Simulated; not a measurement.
## BAs monolayer: optical mode 3 E' single part against strain, fitted and tested on a withheld row

System: BAs monolayer, 1 B and 1 As in the cell. From the study “BAs monolayer under uniaxial strain along the armchair direction, normal to a, with the width clamped”.

Method: DFT PBE, scalar-relativistic, plane waves, PAW; PAW set soft_1. Settings shared by all rows: cutoff 420 eV, 9×9×1 k-mesh. The width is clamped, so the contraction across the strain that a free sheet shows is left out. These are harmonic frequencies at zero temperature: anharmonic shifts, linewidths and thermal expansion are left out. The starting cell was built on a prototype and not taken from a measurement. Only the zone centre was solved, so an instability at another wavevector cannot show here. In a sheet the LO-TO splitting vanishes at the zone centre, so no such term is missing here.

Optical modes are counted from below at rest and tracked from member to member by their patterns, and modes that stay within 0.3 cm⁻¹ of each other stand once; the cell is clamped and the atoms are relaxed.

Results; the value marked ? is withheld:

```
strain (%)  optical mode 3 E' single part (cm⁻¹)
        -3                                845.78
        -2                                831.82
        -1                                818.34
         0                                805.42
         1                                792.99
         2                                781.04
         3                                769.58
         4                                758.59
         5                                     ?
```

**Question.** Fit the rows given and predict the optical mode 3 E' single part at strain = 5 %.

**Law.** A mode that keeps its pattern shifts smoothly with strain, linearly at first; a cubic holds the slope and its change. In symbols, ω = c0 + c1 x + c2 x² + c3 x³, x in %, with optical mode 3 E' single part in cm⁻¹.

**Fit.** Least squares on 8 rows gives c0 = 805.418, c1 = -12.6836, c2 = 0.25161 and c3 = -0.0018687.

```
strain (%)  computed      fit  computed − fit
        -3    845.78  845.784          -0.004
        -2    831.82  831.807           0.013
        -1    818.34  818.355          -0.015
         0    805.42  805.418           0.002
         1    792.99  792.984           0.006
         2    781.04  781.042          -0.002
         3    769.58  769.581          -0.001
         4    758.59  758.590           0.000
```

At zero strain the mode shifts by -12.7 cm⁻¹, or -1.57 %, for each percent of strain.

**Prediction.** At strain = 5 % the law predicts 748.057 cm⁻¹. The computed value is 748.06 cm⁻¹, within one unit of its last digit of the prediction. The row lies beyond the fitted rows, so this is an extrapolation. The miss is of the size of the rounding of the printed values.

Measured cost of this study's runs, whether or not they are used above (PBE, BAs, 2 atoms, k-mesh 9×9×1, cutoff 420 eV), all on 4 threads of Arm Neoverse V2, shared host:

| run | runs | wall time |
| --- | --- | --- |
| cell relaxation | 2 | 2.3 to 4.1 s each |
| DFPT phonons | 9 | 8.2 to 13 s each |
| relaxation of atoms | 8 | 6.1 to 7 s each |

[Logs are printed without paths, hosts, clocks, repeated set-up lines and the standing remarks that a program may print on its own settings, such as how far it seeks lower states.]

[Hosts, paths, dates, database ids (printed as entryN), source tags and the programs' standing remarks are cut or masked in the printed files.]
